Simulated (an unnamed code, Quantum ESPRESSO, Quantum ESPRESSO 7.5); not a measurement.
# Ballistic transmission: Al chain with a N atom on top of one atom

How well does the junction conduct in the ballistic limit? It is: Al chain with a N atom on top of one atom.

Calculated with Quantum ESPRESSO 7.5; plane-wave DFT, PBE, GBRV ultrasoft pseudopotentials (cross-check by the unnamed code with PAW datasets).

### 1. Set-up

The cell holds 14 atoms: 13 Al and 1 N. Cell: a = 7.500 Å, b = 7.500 Å, c = 31.200 Å, α = 90.0°, β = 90.0°, γ = 90.0°. Regions: left lead, 6 atoms (6 Al); channel, 2 atoms (1 Al and 1 N); right lead, 6 atoms (6 Al). Vacuum lies along a and b. The structure is stacked along c, and the current runs across the ab planes.

### 2. Self-consistent run

One periodic cell holds a stretch of lead, the junction and more lead; the atoms stay as built.

Contents of scf.in:

```
&control
  prefix = 'scf'
  outdir = './out'
  pseudo_dir = './pseudo'
  calculation = 'scf'
  tprnfor = .true.
/
&system
  ibrav = 0
  nat = 14
  ntyp = 2
  ecutwfc = 34
  ecutrho = 170
  occupations = 'smearing'
  smearing = 'mv'
  degauss = 0.01
/
&electrons
  conv_thr = 1e-07
  mixing_beta = 0.25
  electron_maxstep = 120
  mixing_mode = 'local-TF'
/
ATOMIC_SPECIES
  Al  26.9815  al_pbe_v1.uspp.F.UPF
  N   14.0070  n_pbe_v1.2.uspp.F.UPF
CELL_PARAMETERS angstrom
  7.50000000000000 0.00000000000000 0.00000000000000
  0.00000000000000 7.50000000000000 0.00000000000000
  0.00000000000000 0.00000000000000 31.20000000000000
ATOMIC_POSITIONS crystal
  Al  0.500000000000 0.500000000000 0.000000000000
  Al  0.500000000000 0.500000000000 0.076923076923
  Al  0.500000000000 0.500000000000 0.153846153846
  Al  0.500000000000 0.500000000000 0.230769230769
  Al  0.500000000000 0.500000000000 0.307692307692
  Al  0.500000000000 0.500000000000 0.384615384615
  Al  0.500000000000 0.500000000000 0.461538461538
  N   0.717506667000 0.500000000000 0.461538461538
  Al  0.500000000000 0.500000000000 0.538461538462
  Al  0.500000000000 0.500000000000 0.615384615385
  Al  0.500000000000 0.500000000000 0.692307692308
  Al  0.500000000000 0.500000000000 0.769230769231
  Al  0.500000000000 0.500000000000 0.846153846154
  Al  0.500000000000 0.500000000000 0.923076923077
K_POINTS automatic
  1 1 3 0 0 0
```

Run with:

```
OMP_NUM_THREADS=1 mpirun -n 2 pw.x -nk 1 -in scf.in > scf.out
```

Output:

```text
Program PWSCF v.7.5 starts
[citation notice left out]

     Parallel version (MPI & OpenMP), running on       2 processor cores
     Number of MPI processes:                 2
     Threads/MPI process:                     1

     MPI processes distributed on     1 nodes
[...]
Current dimensions of program PWSCF are:
     Max number of different atomic species (ntypx) = 10
     Max number of k-points (npk) =  40000
     Max angular momentum in pseudopotentials (lmaxx) =  4
     Message from routine setup:
     using ibrav=0 with symmetry is DISCOURAGED, use correct ibrav instead

     R & G space division:  proc/nbgrp/npool/nimage =       2
     Subspace diagonalization in iterative solution of the eigenvalue problem:
     a serial algorithm will be used

     Parallelization info
     --------------------
     sticks:   dense  smooth     PW     G-vecs:    dense   smooth      PW
     Min        1354    1088    276               221658   158594   20204
     Max        1355    1089    277               221679   158609   20211
     Sum        2709    2177    553               443337   317203   40415

     Using Slab Decomposition

     bravais-lattice index     =            0
     lattice parameter (alat)  =      14.1729  a.u.
     unit-cell volume          =   11843.3270 (a.u.)^3
     number of atoms/cell      =           14
     number of atomic types    =            2
     number of electrons       =        44.00
     number of Kohn-Sham states=           26
     kinetic-energy cutoff     =      34.0000  Ry
     charge density cutoff     =     170.0000  Ry
     scf convergence threshold =      1.0E-07
     mixing beta               =       0.2500
     number of iterations used =            8  local-TF  mixing
     Exchange-correlation= SLA  PW   PBE  PBE
                           (   1   4   3   4   0   0   0)

     celldm(1)=  14.172946  celldm(2)=   0.000000  celldm(3)=   0.000000
     celldm(4)=   0.000000  celldm(5)=   0.000000  celldm(6)=   0.000000

     crystal axes: (cart. coord. in units of alat)
               a(1) = (   1.000000   0.000000   0.000000 )
               a(2) = (   0.000000   1.000000   0.000000 )
               a(3) = (   0.000000   0.000000   4.160000 )

     reciprocal axes: (cart. coord. in units 2 pi/alat)
               b(1) = (  1.000000  0.000000  0.000000 )
               b(2) = (  0.000000  1.000000  0.000000 )
               b(3) = (  0.000000  0.000000  0.240385 )

     PseudoPot. # 1 for Al read from file:
     ./pseudo/al_pbe_v1.uspp.F.UPF
     Pseudo is Ultrasoft + core correction, Zval =  3.0
     Generated by new atomic code, or converted to UPF format
     Using radial grid of  893 points,  3 beta functions with:
                l(1) =   0
                l(2) =   1
                l(3) =   2
     Q(r) pseudized with  8 coefficients,  rinner =    0.900   0.900   0.900
                                                       0.900   0.900

     PseudoPot. # 2 for N  read from file:
     ./pseudo/n_pbe_v1.2.uspp.F.UPF
     Pseudo is Ultrasoft + core correction, Zval =  5.0
     Generated by new atomic code, or converted to UPF format
     Using radial grid of  729 points,  4 beta functions with:
                l(1) =   0
                l(2) =   0
                l(3) =   1
                l(4) =   1
     Q(r) pseudized with  8 coefficients,  rinner =    0.900   0.900   0.900

     atomic species   valence    mass     pseudopotential
     Al                3.00    26.98150     Al( 1.00)
     N                 5.00    14.00700     N ( 1.00)

      2 Sym. Ops. (no inversion) found

   Cartesian axes

     site n.     atom                  positions (alat units)
         1        Al     tau(   1) = (   0.5000000   0.5000000   0.0000000  )
         2        Al     tau(   2) = (   0.5000000   0.5000000   0.3200000  )
         3        Al     tau(   3) = (   0.5000000   0.5000000   0.6400000  )
         4        Al     tau(   4) = (   0.5000000   0.5000000   0.9600000  )
         5        Al     tau(   5) = (   0.5000000   0.5000000   1.2800000  )
         6        Al     tau(   6) = (   0.5000000   0.5000000   1.6000000  )
         7        Al     tau(   7) = (   0.5000000   0.5000000   1.9200000  )
         8        N      tau(   8) = (   0.7175067   0.5000000   1.9200000  )
         9        Al     tau(   9) = (   0.5000000   0.5000000   2.2400000  )
        10        Al     tau(  10) = (   0.5000000   0.5000000   2.5600000  )
        11        Al     tau(  11) = (   0.5000000   0.5000000   2.8800000  )
        12        Al     tau(  12) = (   0.5000000   0.5000000   3.2000000  )
        13        Al     tau(  13) = (   0.5000000   0.5000000   3.5200000  )
        14        Al     tau(  14) = (   0.5000000   0.5000000   3.8400000  )

     number of k points=     2  Marzari-Vanderbilt smearing, width (Ry)=  0.0100
                       cart. coord. in units 2pi/alat
        k(    1) = (   0.0000000   0.0000000   0.0000000), wk =   0.6666667
        k(    2) = (   0.0000000   0.0000000   0.0801282), wk =   1.3333333

     Dense  grid:   443337 G-vectors     FFT dimensions: (  60,  60, 250)

     Smooth grid:   317203 G-vectors     FFT dimensions: (  54,  54, 225)

     Estimated max dynamical RAM per process >     521.58 MB

     Estimated total dynamical RAM >       1.02 GB

     Initial potential from superposition of free atoms

     starting charge      43.9679, renormalised to      44.0000

     negative rho (up, down):  1.738E-06 0.000E+00
     Starting wfcs are   56 randomized atomic wfcs

     total cpu time spent up to now is        2.3 secs

     per-process dynamical memory:   151.4 Mb

     Self-consistent Calculation

     iteration #  1     ecut=    34.00 Ry     beta= 0.25
     Davidson diagonalization with overlap
     ethr =  1.00E-02,  avg # of iterations =  2.0

     total cpu time spent up to now is        6.6 secs

     total energy              =    -105.58666017 Ry
     estimated scf accuracy    <       2.99117183 Ry

     iteration #  2     ecut=    34.00 Ry     beta= 0.25
[...]
negative rho (up, down):  3.720E-05 0.000E+00

[...]
total energy              =    -105.06369892 Ry
     estimated scf accuracy    <       1.92026474 Ry

     iteration #  3     ecut=    34.00 Ry     beta= 0.25
[...]
total energy              =    -105.15995028 Ry
     estimated scf accuracy    <       1.76270551 Ry

     iteration #  4     ecut=    34.00 Ry     beta= 0.25
[...]
total energy              =    -105.44204140 Ry
     estimated scf accuracy    <       0.58975373 Ry

     iteration #  5     ecut=    34.00 Ry     beta= 0.25
[...]
negative rho (up, down):  2.692E-03 0.000E+00

[...]
total energy              =    -105.27490385 Ry
     estimated scf accuracy    <       1.07813546 Ry

     iteration #  6     ecut=    34.00 Ry     beta= 0.25
[...]
negative rho (up, down):  4.629E-04 0.000E+00

[...]
total energy              =    -105.32305461 Ry
     estimated scf accuracy    <       0.21381403 Ry

     iteration #  7     ecut=    34.00 Ry     beta= 0.25
[...]
negative rho (up, down):  6.560E-06 0.000E+00

[...]
total energy              =    -105.31516830 Ry
     estimated scf accuracy    <       0.23093679 Ry

     iteration #  8     ecut=    34.00 Ry     beta= 0.25
[...]
negative rho (up, down):  6.200E-04 0.000E+00

[...]
total energy              =    -105.30975257 Ry
     estimated scf accuracy    <       0.09845444 Ry

     iteration #  9     ecut=    34.00 Ry     beta= 0.25
[...]
negative rho (up, down):  3.283E-04 0.000E+00

[...]
total energy              =    -105.31390763 Ry
     estimated scf accuracy    <       0.02471098 Ry

     iteration # 10     ecut=    34.00 Ry     beta= 0.25
[...]
negative rho (up, down):  2.380E-04 0.000E+00

[...]
total energy              =    -105.31539664 Ry
     estimated scf accuracy    <       0.02710399 Ry

     iteration # 11     ecut=    34.00 Ry     beta= 0.25
[...]
negative rho (up, down):  6.760E-04 0.000E+00

[...]
total energy              =    -105.31440761 Ry
     estimated scf accuracy    <       0.01834766 Ry

     iteration # 12     ecut=    34.00 Ry     beta= 0.25
[...]
negative rho (up, down):  1.235E-03 0.000E+00

[...]
total energy              =    -105.31579615 Ry
     estimated scf accuracy    <       0.02432341 Ry

     iteration # 13     ecut=    34.00 Ry     beta= 0.25
[...]
negative rho (up, down):  1.356E-03 0.000E+00

[...]
total energy              =    -105.31505124 Ry
     estimated scf accuracy    <       0.02193487 Ry

     iteration # 14     ecut=    34.00 Ry     beta= 0.25
[...]
negative rho (up, down):  1.650E-03 0.000E+00

[...]
total energy              =    -105.31363613 Ry
     estimated scf accuracy    <       0.01124968 Ry

[...]
iteration # 25     ecut=    34.00 Ry     beta= 0.25
[...]
negative rho (up, down):  4.067E-05 0.000E+00

[...]
total energy              =    -105.31491885 Ry
     estimated scf accuracy    <       0.00000464 Ry

     iteration # 26     ecut=    34.00 Ry     beta= 0.25
[...]
negative rho (up, down):  4.124E-05 0.000E+00

[...]
total energy              =    -105.31491848 Ry
     estimated scf accuracy    <       0.00000270 Ry

     iteration # 27     ecut=    34.00 Ry     beta= 0.25
[...]
negative rho (up, down):  3.766E-05 0.000E+00

[...]
total energy              =    -105.31491877 Ry
     estimated scf accuracy    <       0.00000031 Ry

     iteration # 28     ecut=    34.00 Ry     beta= 0.25
[...]
negative rho (up, down):  3.972E-05 0.000E+00

[...]
total energy              =    -105.31491881 Ry
     estimated scf accuracy    <       0.00000059 Ry

     iteration # 29     ecut=    34.00 Ry     beta= 0.25
[...]
negative rho (up, down):  3.839E-05 0.000E+00

[...]
total energy              =    -105.31491876 Ry
     estimated scf accuracy    <       0.00000022 Ry

     iteration # 30     ecut=    34.00 Ry     beta= 0.25
[...]
negative rho (up, down):  3.829E-05 0.000E+00

[...]
total energy              =    -105.31491886 Ry
     estimated scf accuracy    <       0.00000057 Ry

     iteration # 31     ecut=    34.00 Ry     beta= 0.25
[...]
negative rho (up, down):  3.736E-05 0.000E+00

[...]
total energy              =    -105.31491881 Ry
     estimated scf accuracy    <       0.00000034 Ry

     iteration # 32     ecut=    34.00 Ry     beta= 0.25
[...]
negative rho (up, down):  3.707E-05 0.000E+00

[...]
End of self-consistent calculation

          k = 0.0000 0.0000 0.0000 ( 39701 PWs)   bands (ev):

   -15.1411  -8.9913  -8.8876  -8.7456  -8.4994  -8.1788  -7.7385  -7.3776
    -6.7439  -6.4727  -5.6087  -5.4061  -4.5179  -4.2066  -3.8055  -3.2061
    -2.9421  -2.9416  -2.9390  -2.8328  -2.6942  -2.6454  -2.6250  -2.4371
    -2.2244  -2.0386

          k = 0.0000 0.0000 0.0801 ( 39614 PWs)   bands (ev):

   -15.1411  -8.9909  -8.8899  -8.7401  -8.5097  -8.1585  -7.7820  -7.2983
    -6.8925  -6.2715  -5.8735  -5.1396  -4.7052  -4.1138  -3.8054  -3.2204
    -2.9686  -2.9444  -2.8757  -2.8121  -2.7853  -2.6636  -2.5235  -2.3939
    -2.3514  -2.0759

     the Fermi energy is    -2.6124 ev

!    total energy              =    -105.31491883 Ry
     estimated scf accuracy    <       0.00000009 Ry
     smearing contrib. (-TS)   =       0.00313381 Ry
     internal energy E=F+TS    =    -105.31805264 Ry

     The total energy is F=E-TS. E is the sum of the following terms:
     one-electron contribution =     -86.59782802 Ry
     hartree contribution      =      49.66090431 Ry
     xc contribution           =     -58.44762029 Ry
     ewald contribution        =      -9.93350863 Ry

     convergence has been achieved in  32 iterations

     negative rho (up, down):  3.707E-05 0.000E+00

     Forces acting on atoms (cartesian axes, Ry/au):

     atom    1 type  1   force =    -0.00101083    0.00000000   -0.00094462
     atom    2 type  1   force =     0.00236434    0.00000000   -0.00055178
     atom    3 type  1   force =    -0.00143812    0.00000000    0.00224162
     atom    4 type  1   force =    -0.00349396    0.00000000   -0.00063897
     atom    5 type  1   force =     0.01359427    0.00000000   -0.02132306
     atom    6 type  1   force =     0.00064079    0.00000000    0.02327339
     atom    7 type  1   force =    -0.18690477    0.00000000   -0.00002020
     atom    8 type  2   force =     0.16559116    0.00000000   -0.00000518
     atom    9 type  1   force =     0.00064222    0.00000000   -0.02329227
     atom   10 type  1   force =     0.01359514    0.00000000    0.02141757
     atom   11 type  1   force =    -0.00349478    0.00000000    0.00066839
     atom   12 type  1   force =    -0.00143844    0.00000000   -0.00233072
     atom   13 type  1   force =     0.00236405    0.00000000    0.00049423
     atom   14 type  1   force =    -0.00101106    0.00000000    0.00101160

     Total force =     0.254514     Total SCF correction =     0.000199

[...]
=------------------------------------------------------------------------------=
   JOB DONE.
=------------------------------------------------------------------------------=
```

The job ended after 2 min (2 MPI ranks of Arm Neoverse V2, shared host; peak memory 1 GiB).

This step gave:

* free energy: -1432.8825 eV
* Fermi energy: -2.612 eV

The program's own clock; routines nest. Time by routine:

```
   routine  wall time (s)  calls
     PWSCF          121.5      1
 electrons          117.9      1
   c_bands          45.84     32
   cegterg          44.29     64
     h_psi          36.23    220
      fftw          32.92   9330
   mix_rho          32.42     32
  vloc_psi          29.11    220
  sum_band          21.94     32
      ffts          19.16   3704
      newd          12.68     33
    calbec           5.15    292
  v_of_rho           5.05     33
add_vuspsi           3.52    220
```

The run needed 32 iterations to bring the estimated error under 1e-07 Ry; the largest force on any atom, held or free, is 4.81 eV/Å.

(Part 1 of 4 ends here.)

[Logs are printed without paths, hosts, clocks, repeated set-up lines and the standing remarks that a program may print on its own settings, such as how far it seeks lower states.]

[Hosts, paths, dates, database ids (printed as entryN), source tags and the programs' standing remarks are cut or masked in the printed files.]

[Maps of the electrostatic potential energy from the unnamed code leave out the sawtooth potential of an applied field or a dipole correction, so their vacuum need not be flat; planar profiles and work functions include it.]
